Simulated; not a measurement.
# Bi monolayer under uniaxial strain along a, the zigzag direction, with the width clamped

Wanted: the shifts of the zone-centre modes of Bi monolayer with strain.

Main program and level: unnamed code; DFT PBE, scalar-relativistic, plane waves, PAW; PAW set soft_1.

### Step 1. Set-up

The cell holds 2 atoms: 2 Bi. Its edges and angles: a = 4.330 Å, b = 4.330 Å, c = 27.260 Å, α = 90.0°, β = 90.0°, γ = 120.0°. Vacuum lies along c. The height across the vacuum is the one that the program set for its solve, not the one typed.

### Step 2. Bringing the structure to rest

Harmonic phonons are second derivatives at a point where the forces vanish, and they are wanted at zero stress, so atoms and cell are relaxed first. The program lengthens the typed cell of 20.0 Å along the normal to 27.3 Å, as its cut-off of the electrostatics needs, and moves no atom.

input.yaml reads:

```yaml
crystal:
  lattice:
    - [4.33, 0.0, 0.0]
    - [-2.165, 3.74989, 0.0]
    - [0.0, 0.0, 20.0]
  atoms:
    - { symbol: Bi, position: [0.333333, 0.666667, 0.54325] }
    - { symbol: Bi, position: [0.666667, 0.333333, 0.45675] }
  periodic: [true, true, false]
kpoints:
  mp_grid: { grid: [9, 9, 1] }
hamiltonian:
  xc: pbe
  pseudopotentials: { kind: paw, paw: { folder: soft_1 } }
scf:
  occupations: { method: gaussian, width: 0.02 }
output:
  forces: true
  stress: true
  eigenvalues: true
  write_density: true
  write_potential: true
  elf: true
  volumetric_format: npy
relax:
  adjacent_minimum: "off"
  f_tol: 0.005
  max_steps: 80
  cell: { stress_2d_tol: 0.02 }
```

Command:

```
> dft run input.yaml --threads 4 --pin off --max-ram 16384MiB --backend cpu --events-out ev --progress --plain --runs-dir out
```

Numbers of over 12 decimals in the logs are rounded to 6 here.

What it wrote:

```text
Warning: crystal.periodic: the lattice vector that does not repeat stood 0.000° off the slab's normal, 20.000 Å along it as the deck builds it. The run solves the slab on a vector along the normal, 27.260 Å long, with every atom where it was (on the deck's vector they left 18.27 Å outside them, and the widest stretch free of ions among them is 1.73 Å). A fractional position that the run reports is one of the run's ce [...]
Warning: the atoms were moved onto the symmetric positions of the space group found under crystal.symmetry.tolerance 1.0e-5 (fractional; no operation is sought that the atoms, as they stand in a round, miss by more than twice it, and no atom is moved by as much as it), and the run uses the moved positions. Before a round's move an operation carried an atom to 4.33e-6 Å from where it should land, the largest such dist [...]
crystal.periodic: the lattice vector that does not repeat stood 0.000° off the slab's normal, 20.000 Å along it as the deck builds it. The run solves the slab on a vector along the normal, 27.260 Å long, with every atom where it was (on the deck's vector they left 18.27 Å outside them, and the widest stretch free of ions among them is 1.73 Å). A fractional position that the run reports is one of the run's cell, which [...]
Engine: dft, aarch64-unknown-linux-gnu
Pseudopotentials: kind: paw
Pseudopotential: Bi, paw, valence charge 15, recommended cutoff 420 eV (normal), soft_1/Bi.paw
Functional definition: PBE
  parameter kappa = 0.804
  parameter beta = 0.066725
  exchange = pbe_x(kappa = kappa, mu = beta*pi^2/3)
  correlation = pbe_c(beta = beta)
Crystal: 2 atoms, lattice volume = 442.621 Å³
Basis set: ecut = 420 eV, 8665 PW (Γ), exchange–correlation on 60×60×384 points (8 copies of the dense FFT grid, shifted against one another)
Bands: 19, of which v1, the nominal top of the filled ones, is band 15 counted from 1 (14 counted from 0)
Symmetry: 12 space group operations
Space group: P-3m1 (ITA 164), of the structure as read, at distance tolerance 7.6e-5 Å
k-points: 12 of 81
Non-local potential: Bi, projectors of the file, l = 0: 2, l = 1: 2, l = 2: 2, l = 3: 1
PAW form: soft (Blöchl's): semilocal exchange-correlation on the pseudo side does not see the compensation charge
PAW one-centre angular grid: Bi, 590 points (default); XC on 64 Gauss nodes
Initial density: superposition of atomic densities (neutral atoms: chi_scale 0, normalization atom)
Initial wavefunctions: pseudopotential atomic-orbital guess
Functional: x = pbe(κ = 0.804, μ = 0.219515), c = pbe(β = 0.066725)
iter 1 solved again at ethr=8.91e-4 eV; its pass at ethr=3.10e-3 eV (dr2=2.67e-1 eV) is discarded
SCF iter   1: F=—  HF=-24798.300610 eV  |F-HF|=—  |Δ(HF+E_count)|=         —  Δρ=6.45e-3  dr2=2.70e-1  ethr=8.91e-4  ⟨swp⟩=1.9  Hψ=2232  notcnv=0
preconditioner: auto → Resta (q_TF=auto, 1.742 Å⁻¹)  ε∞=1.5  [insulator: Δε(μ)=0.654 eV  Ē_g=6.786 eV  σ=0.020 eV  W_gap=1.00  n_scr=44 (ndim 8)  ℏωp=5.0 eV  f_vac=0.761  D(μ)=0.00/eV (n_scr^D=0)  ε∞_Penn≈1.5  vacuum switching on, ρ_ref=3.3e-3 e/Å³]
SCF iter   2: F=—  HF=-24798.253979 eV  |F-HF|=—  |Δ(HF+E_count)|=   4.66e-2  Δρ=3.42e-3  dr2=5.29e-2  ethr=8.91e-4  ⟨swp⟩=3.0  Hψ=341  notcnv=0
SCF iter   3: F=—  HF=-24798.248551 eV  |F-HF|=—  |Δ(HF+E_count)|=   5.43e-3  Δρ=6.14e-4  dr2=1.92e-3  ethr=1.76e-4  ⟨swp⟩=4.2  Hψ=520  notcnv=0
SCF iter   4: F=—  HF=-24798.248591 eV  |F-HF|=—  |Δ(HF+E_count)|=   4.04e-5  Δρ=1.79e-4  dr2=9.86e-5  ethr=6.39e-6  ⟨swp⟩=3.6  Hψ=552  notcnv=0
SCF iter   5: F=—  HF=-24798.248742 eV  |F-HF|=—  |Δ(HF+E_count)|=   1.51e-4  Δρ=2.13e-5  dr2=4.59e-6  ethr=3.29e-7  ⟨swp⟩=3.2  Hψ=448  notcnv=0
iter 6 did not close the SCF: its close was put off until two iterations running show no level that it waits for move by more than its bar (scf_convergence_deferred on its scf_iter line)
SCF iter   6: F=-24798.248743 eV  HF=-24798.248743 eV  |F-HF|=1.44e-7  |Δ(HF+E_count)|=   9.46e-7  Δρ=4.36e-6  dr2=8.81e-8  ethr=3.33e-10  ⟨swp⟩=17.2  Hψ=2635  notcnv=0
SCF iter   7: F=-24798.248743 eV  HF=-24798.248743 eV  |F-HF|=1.98e-9  |Δ(HF+E_count)|=   1.70e-7  Δρ=6.25e-7  dr2=1.60e-9  ethr=2.94e-10  ⟨swp⟩=9.9  Hψ=1865  notcnv=0
SCF 1 converged in 7 iterations: F = -24798.248743 eV  dr2 = 1.60e-9
  greatest PAW one-centre occupation: 0.987 electrons in one spin orbital (limit 2), on the Bi atom at site 1 (counted from 0), in its partial waves of l = 2
relax step   1: F+E_penalty+E_count = -24798.24874325 eV  Δ(F+E_penalty+E_count) = +0.000e0 eV  max|allowed force component| = 3.390e-3 eV/Å  Δτ_max = 0.0000 Å  P = +0.082 N/m  Ω = 442.621 Å³  fix = [c, alpha, beta]  reactions: c +0.000 N/m  (7 SCF iters, dr2 threshold 1.00e-7 eV, accepted)
Crystal: 2 atoms, lattice volume = 443.710 Å³
Basis set: ecut = 420 eV, 8725 PW (Γ), exchange–correlation on 60×60×384 points (8 copies of the dense FFT grid, shifted against one another)
Initial density: handed on by an earlier stage of this run
Initial wavefunctions: those handed on with the density
iter 1 solved again at ethr=2.06e-8 eV; its pass at ethr=3.10e-3 eV (dr2=6.18e-6 eV) is discarded
SCF iter   1: F=—  HF=-24798.248877 eV  |F-HF|=—  |Δ(HF+E_count)|=         —  Δρ=2.52e-5  dr2=5.29e-6  ethr=2.06e-8  ⟨swp⟩=4.6  Hψ=2050  notcnv=0
preconditioner: auto → Resta (q_TF=auto, 1.741 Å⁻¹)  ε∞=1.6  [insulator: Δε(μ)=0.572 eV  Ē_g=6.855 eV  σ=0.020 eV  W_gap=1.00  n_scr=44 (ndim 8)  ℏωp=5.1 eV  f_vac=0.772  D(μ)=0.00/eV (n_scr^D=0)  ε∞_Penn≈1.6  vacuum switching on, ρ_ref=3.4e-3 e/Å³]
SCF iter   2: F=—  HF=-24798.248879 eV  |F-HF|=—  |Δ(HF+E_count)|=   2.21e-6  Δρ=1.35e-5  dr2=5.72e-7  ethr=1.76e-8  ⟨swp⟩=3.0  Hψ=417  notcnv=0
SCF iter   3: F=—  HF=-24798.248879 eV  |F-HF|=—  |Δ(HF+E_count)|=   5.12e-8  Δρ=5.10e-6  dr2=9.32e-8  ethr=1.91e-9  ⟨swp⟩=2.1  Hψ=294  notcnv=0
SCF iter   4: F=-24798.248879 eV  HF=-24798.248879 eV  |F-HF|=1.83e-9  |Δ(HF+E_count)|=   2.48e-8  Δρ=4.54e-7  dr2=1.01e-9  ethr=4.07e-11  ⟨swp⟩=14.2  Hψ=2319  notcnv=0
SCF 2 converged in 4 iterations: F = -24798.248879 eV  dr2 = 1.01e-9
relax step   2: F+E_penalty+E_count = -24798.24887947 eV  Δ(F+E_penalty+E_count) = -1.362e-4 eV  max|allowed force component| = 3.028e-3 eV/Å  Δτ_max = 0.0010 Å  P = +0.043 N/m  Ω = 443.710 Å³  energy of the carried Pulay correction = -1.333e-5 eV  fix = [c, alpha, beta]  reactions: c +0.000 N/m  (4 SCF iters, dr2 threshold 1.22e-8 eV, accepted)
Crystal: 2 atoms, lattice volume = 444.873 Å³
Basis set: ecut = 420 eV, 8761 PW (Γ), exchange–correlation on 60×60×384 points (8 copies of the dense FFT grid, shifted against one another)
iter 1 solved again at ethr=2.15e-8 eV; its pass at ethr=3.10e-3 eV (dr2=6.44e-6 eV) is discarded
SCF iter   1: F=—  HF=-24798.248812 eV  |F-HF|=—  |Δ(HF+E_count)|=         —  Δρ=1.97e-5  dr2=2.45e-6  ethr=2.15e-8  ⟨swp⟩=4.7  Hψ=2044  notcnv=0
preconditioner: auto → Resta (q_TF=auto, 1.741 Å⁻¹)  ε∞=1.6  [insulator: Δε(μ)=0.571 eV  Ē_g=6.848 eV  σ=0.020 eV  W_gap=1.00  n_scr=44 (ndim 8)  ℏωp=5.1 eV  f_vac=0.772  D(μ)=0.00/eV (n_scr^D=0)  ε∞_Penn≈1.6  vacuum switching on, ρ_ref=3.4e-3 e/Å³]
SCF iter   2: F=—  HF=-24798.248913 eV  |F-HF|=—  |Δ(HF+E_count)|=   1.01e-4  Δρ=1.06e-5  dr2=5.26e-7  ethr=8.15e-9  ⟨swp⟩=2.6  Hψ=347  notcnv=0
SCF iter   3: F=—  HF=-24798.248913 eV  |F-HF|=—  |Δ(HF+E_count)|=   2.19e-7  Δρ=2.57e-6  dr2=4.76e-8  ethr=1.75e-9  ⟨swp⟩=2.2  Hψ=307  notcnv=0
SCF iter   4: F=-24798.248913 eV  HF=-24798.248913 eV  |F-HF|=1.55e-9  |Δ(HF+E_count)|=   1.59e-8  Δρ=3.99e-7  dr2=6.05e-10  ethr=1.15e-11  ⟨swp⟩=12.1  Hψ=2180  notcnv=0
SCF 3 converged in 4 iterations: F = -24798.248913 eV  dr2 = 6.05e-10
relax step   3: F+E_penalty+E_count = -24798.24891279 eV  Δ(F+E_penalty+E_count) = -3.333e-5 eV  max|allowed force component| = 1.108e-2 eV/Å  Δτ_max = 0.0002 Å  P = -0.009 N/m  Ω = 444.873 Å³  energy of the carried Pulay correction = -2.753e-5 eV  fix = [c, alpha, beta]  reactions: c -0.000 N/m  (4 SCF iters, dr2 threshold 3.44e-9 eV, accepted)
[...]
relax step   4: F+E_penalty+E_count = -24798.24888822 eV  Δ(F+E_penalty+E_count) = +2.457e-5 eV  max|allowed force component| = 1.837e-2 eV/Å  Δτ_max = 0.0023 Å  P = +0.003 N/m  Ω = 445.264 Å³  energy of the carried Pulay correction = -3.230e-5 eV  fix = [c, alpha, beta]  (4 SCF iters, dr2 threshold 7.67e-9 eV, rejected (line search))
[...]
relax step   5: F+E_penalty+E_count = -24798.24892085 eV  Δ(F+E_penalty+E_count) = -8.058e-6 eV  max|allowed force component| = 5.848e-5 eV/Å  Δτ_max = 0.0007 Å  P = +0.000 N/m  Ω = 444.885 Å³  energy of the carried Pulay correction = -2.768e-5 eV  fix = [c, alpha, beta]  reactions: c +0.000 N/m  (7 SCF iters, accepted)
Initial wavefunctions: pseudopotential atomic-orbital guess (no wavefunctions were taken with the density)
iter 1 solved again at ethr=7.30e-7 eV; its pass at ethr=3.10e-3 eV (dr2=2.19e-4 eV) is discarded
SCF iter   1: F=—  HF=-24798.248171 eV  |F-HF|=—  |Δ(HF+E_count)|=         —  Δρ=2.50e-5  dr2=6.30e-8  ethr=7.30e-7  ⟨swp⟩=5.4  Hψ=2766  notcnv=0
eigensolver tolerance schedule: the retry pair's looser diagonalisation over-reported the residual by 3474.64 of it (diagonalisation noise at 4.51 of the residual, at the tolerance the schedule requests for it); recorded, not acted on — ethr = c·dr2/N_el stays at c = 1.0e-1
SCF iter   2: F=—  HF=-24798.248713 eV  |F-HF|=—  |Δ(HF+E_count)|=   5.42e-4  Δρ=1.25e-5  dr2=1.80e-8  ethr=2.10e-10  ⟨swp⟩=4.3  Hψ=677  notcnv=0
SCF iter   3: F=—  HF=-24798.248934 eV  |F-HF|=—  |Δ(HF+E_count)|=   2.21e-4  Δρ=2.16e-6  dr2=5.71e-9  ethr=6.00e-11  ⟨swp⟩=3.5  Hψ=513  notcnv=0
SCF iter   4: F=—  HF=-24798.248950 eV  |F-HF|=—  |Δ(HF+E_count)|=   1.68e-5  Δρ=2.92e-7  dr2=4.97e-10  ethr=1.90e-11  ⟨swp⟩=4.1  Hψ=503  notcnv=0
SCF iter   5: F=—  HF=-24798.248951 eV  |F-HF|=—  |Δ(HF+E_count)|=   7.89e-7  Δρ=6.60e-8  dr2=4.97e-11  ethr=1.66e-12  ⟨swp⟩=3.8  Hψ=469  notcnv=0
SCF iter   6: F=—  HF=-24798.248951 eV  |F-HF|=—  |Δ(HF+E_count)|=   4.03e-8  Δρ=1.64e-8  dr2=3.10e-12  ethr=1.00e-12  ⟨swp⟩=1.7  Hψ=245  notcnv=0
SCF iter   7: F=-24798.248951 eV  HF=-24798.248951 eV  |F-HF|=1.82e-11  |Δ(HF+E_count)|=   2.64e-9  Δρ=6.73e-9  dr2=4.18e-13  ethr=1.00e-12  ⟨swp⟩=10.8  Hψ=1428  notcnv=0
SCF 6 converged in 7 iterations: F = -24798.248951 eV  dr2 = 4.18e-13
relax step   6: F+E_penalty+E_count = -24798.24895132 eV  Δ(F+E_penalty+E_count) = -3.047e-5 eV  max|allowed force component| = 6.345e-5 eV/Å  Δτ_max = 0.0000 Å  P = +0.000 N/m  Ω = 444.885 Å³  fix = [c, alpha, beta]  reactions: c +0.000 N/m  stress off target by 1.16e-4 N/m on what of the cell is left free  SCF on the basis re-selected at this cell (its energy is not comparable with the rows above)  (7 SCF iters)
basis re-selected at this cell: Δ(F+E_penalty+E_count) = -3.047e-5 eV, ΔP = +0.000 N/m vs the last step (what re-selecting the basis moved, of the pressure what is left beyond the Pulay correction that the steps carried, after the strain that the cell walked since its last selection, with what the two solves' SCF thresholds leave and, on support functions, any second-order correction that the steps lacked; it is no m [...]
SCF converged after 7 iterations
Free energy (F): -24798.248951 eV
Harris-Foulkes:  -24798.248951 eV  (|F-HF|=1.82e-11)
Internal energy: -24798.248951 eV  (E = F + TS)
E sigma→0 (E₀):  -24798.248951 eV
Fermi energy:    -3.881608 eV
--- Per-component energies (eV) ---
  E_band       = -624.155432
  E_kinetic    = 507.342219
  E_local      = -31072.591841  (includes V_loc(G=0)·N_el)
  E_nonlocal   = 815.733041
  E_hartree    = 14987.570892
  E_xc         = -301.296667
  E_vxc        = -259.617542  (∫ρ·V_xc dr)
  E_paw        = -21327.244864  (= ΣΔE_a)
  E_vpaw       = -590.163510  (= ΣTr[D̂ρ^β])
  E_aug_tail   = 0.000417  (compensation charges beyond the density's cutoff)
  E_ewald      = 11592.237852
  E_smearing   = -0.000000  (= −TS)
  E_closure    = 0.000000  (closes the sum)
  Σ components = -24798.248951   (vs F -24798.248951, Δ=0.00e0)
--- Forces (eV/Å), atoms counted from 1 ---
  atom   1  Bi     0.00000000    -0.00000000    -0.00006345
  atom   2  Bi    -0.00000000     0.00000000     0.00006345
  max |Σ_I F_I| component: 4.63e-18 eV/Å
--- 2D stress c σ (N/m, compression-positive) ---
        0.000116      -0.000000      -0.000000
       -0.000000       0.000116      -0.000000
       -0.000000      -0.000000       0.000000
  P = ½ c Tr σ = 0.0001 N/m
--- Band table (eV; the first three rows and the last of 12) ---
  k-point 0: bands = [... 11 lower, -12.6009, -4.9380, -4.1675, -4.1675, -3.5962, -1.6112, -1.6112, -0.3816]
  k-point 1: bands = [... 11 lower, -12.6444, -5.2636, -4.9094, -4.4186, -2.7809, -1.9496, -1.3995, -0.2304]
  k-point 2: bands = [... 11 lower, -12.8151, -6.3535, -4.9617, -4.9045, -3.1306, -1.4440 (-1.4439°), -1.0881, 0.0841]
  k-point 11: bands = [... 11 lower, -14.3194, -7.3222, -6.1365, -6.1365, -2.7730, -1.1310, -1.1310, 1.9061]
  ° read free of the cell's end (the report's vacuum.weakly_bound_levels)
--- Relaxed structure (5 steps of the walk, 4 accepted, 1 SCFs on fresh bases) ---
  F+E_penalty+E_count = -24798.24895132 eV   max|allowed force component| = 6.345e-5 eV/Å   (the final SCF, on the basis selected at the relaxed cell)
  cell:  # Å, volume = 444.8853 Å³
    - [4.341060, 0.0, 0]
    - [-2.170530, 3.759468, 0]
    - [0, 0, 27.26]
  atoms:
    - { symbol: Bi, position: [0.333333, 0.666667, 0.398496] }
    - { symbol: Bi, position: [0.666667, 0.333333, 0.335179] }
```

It took 11 s on 4 threads of Arm Neoverse V2, shared host; peak memory 0.69 GiB.

The steps of the relaxation:

```csv
step,energy less that of the first step (eV),largest force component (eV/Å),volume (Å³)
1,0.0000,0.0034,442.62
2,-0.0001,0.0030,443.71
3,-0.0002,0.0111,444.87
4,-0.0001,0.0184,445.26
5,-0.0002,0.0001,444.89
6*,-0.0002,0.0001,444.89
```

Relaxation steps marked * repeat the geometry before them on a plane-wave basis chosen anew for their cell, so energy and pressure can jump there. Relaxation step 4 was tried and not accepted.

The run keeps the 12 symmetry operations that it works with, so distortions that break them were not tested.

```
cell as run  before  after  change
      a (Å)   4.330  4.341  +0.3 %
      b (Å)   4.330  4.341  +0.3 %
```

The relaxed structure:

```
Bi
1.0
     4.34106    0.00000    0.00000
    -2.17053    3.75947    0.00000
     0.00000    0.00000   27.26000
Bi
2
Cartesian
  0.0000 2.5063 10.8630
  2.1705 1.2532 9.1370
```

Numbers from this step:

| Quantity | Value |
| --- | --- |
| gap on the k-mesh | 0.5713 eV |
| area per atom | 8.16 Å² |

Valence density in the ac plane at fractional y = 0.333, with atoms of Bi within 0.2 Å of it. It is the smooth field of the valence electrons, not physical close to the nuclei.

Values in e/Å³, 24 rows by 14 columns, each cell a mean:
```
0.0 0.0 0.0 0.0 0.0 0.0 0.0 0.0 0.0 0.0 0.0 0.0 0.0 0.0
0.0 0.0 0.0 0.0 0.0 0.0 0.0 0.0 0.0 0.0 0.0 0.0 0.0 0.0
0.0 0.0 0.0 0.0 0.0 0.0 0.0 0.0 0.0 0.0 0.0 0.0 0.0 0.0
0.0 0.0 0.0 0.0 0.0 0.0 0.0 0.0 0.0 0.0 0.0 0.0 0.0 0.0
0.0 0.0 0.0 0.0 0.0 0.0 0.0 0.0 0.0 0.0 0.0 0.0 0.0 0.0
0.0 0.0 0.0 0.0 0.0 0.0 0.0 0.0 0.0 0.0 0.0 0.0 0.0 0.0
0.0 0.0 0.0 0.0 0.0 0.0 0.0 0.0 0.0 0.0 0.0 0.0 0.0 0.0
0.0 0.0 0.0 0.0 0.0 0.0 0.0 0.0 0.0 0.0 0.0 0.0 0.0 0.0
0.0 0.0 0.0 0.0 0.0 0.0 0.0 0.0 0.0 0.0 0.0 0.0 0.0 0.0
0.0 0.0 0.0 0.0 0.0 0.0 0.0 0.0 0.0 0.0 0.0 0.0 0.0 0.0
0.0 0.0 0.0 0.0 0.0 0.0 0.0 0.0 0.0 0.0 0.0 0.0 0.0 0.0
0.0 0.0 0.0 0.0 0.0 0.0 0.0 0.0 0.0 0.0 0.0 0.0 0.0 0.0
0.0 0.0 0.0 0.0 0.0 0.0 0.0 0.0 0.0 0.0 0.0 0.0 0.0 0.0
0.1 0.1 0.1 0.1 0.1 0.1 0.0 0.0 0.0 0.0 0.0 0.0 0.0 0.0
0.2 0.2 0.2 0.2 0.2 0.2 0.1 0.2 0.2 0.2 0.2 0.2 0.1 0.1
0.2 0.1 0.1 0.1 0.1 0.3 0.6 1.9 3.7 5.1 4.3 2.4 0.8 0.3
0.1 0.0 0.0 0.0 0.1 0.2 0.4 1.2 2.3 3.1 2.6 1.5 0.5 0.2
0.0 0.0 0.0 0.0 0.0 0.0 0.0 0.0 0.1 0.1 0.1 0.1 0.0 0.0
0.0 0.0 0.0 0.0 0.0 0.0 0.0 0.0 0.0 0.0 0.0 0.0 0.0 0.0
0.0 0.0 0.0 0.0 0.0 0.0 0.0 0.0 0.0 0.0 0.0 0.0 0.0 0.0
0.0 0.0 0.0 0.0 0.0 0.0 0.0 0.0 0.0 0.0 0.0 0.0 0.0 0.0
0.0 0.0 0.0 0.0 0.0 0.0 0.0 0.0 0.0 0.0 0.0 0.0 0.0 0.0
0.0 0.0 0.0 0.0 0.0 0.0 0.0 0.0 0.0 0.0 0.0 0.0 0.0 0.0
0.0 0.0 0.0 0.0 0.0 0.0 0.0 0.0 0.0 0.0 0.0 0.0 0.0 0.0
```
Columns run along a (4.3 Å), rows up along c (27.3 Å). Atoms in or near the plane, at fractional coordinates: Bi at (0.67, 0.34).

Electrostatic potential energy in the ac plane at fractional y = 0.333, with atoms of Bi within 0.2 Å of it. With pseudopotentials it is smooth inside the atoms' cores, unlike the true potential.

Ten even steps from '0' (-18 eV) to '9' (0 eV), each cell a mean:
```
99999999999999
99999999999999
99999999999999
99999999999999
99999999999999
99999999999999
99999999999999
99999999999999
99999999999999
99999999999999
99999999999999
99999999999999
99999999999999
88888999999999
76567787767788
78888620000014
89998741100136
99999999989999
99999999999999
99999999999999
99999999999999
99999999999999
99999999999999
99999999999999
```
Columns run along a (4.3 Å; values clipped at the 3rd and 97th percentile), rows up along c (27.3 Å). Atoms in or near the plane, at fractional coordinates: Bi at (0.67, 0.34).

ELF in the ac plane at fractional y = 0.333, with atoms of Bi within 0.2 Å of it. It is the smooth field of the valence electrons, not physical close to the nuclei.

Ten even steps from '0' (0.00) to '9' (0.63), each cell a mean:
```
00000000000000
00000000000000
00000000000000
00000000000000
00000000000000
00000000000000
00000000000000
00000000000000
00000000000000
00000000000000
00000000000000
00000000000000
23332100000001
67876421000124
66666665444456
65446665333466
52114787655788
20001479999975
00000012233210
00000000000000
00000000000000
00000000000000
00000000000000
00000000000000
```
Columns run along a (4.3 Å), rows up along c (27.3 Å). Atoms in or near the plane, at fractional coordinates: Bi at (0.67, 0.34).

(Part 1 of 3 ends here.)

[Logs are printed without paths, hosts, clocks, repeated set-up lines and the standing remarks that a program may print on its own settings, such as how far it seeks lower states.]

[Hosts, paths, dates, database ids (printed as entryN), source tags and the programs' standing remarks are cut or masked in the printed files.]
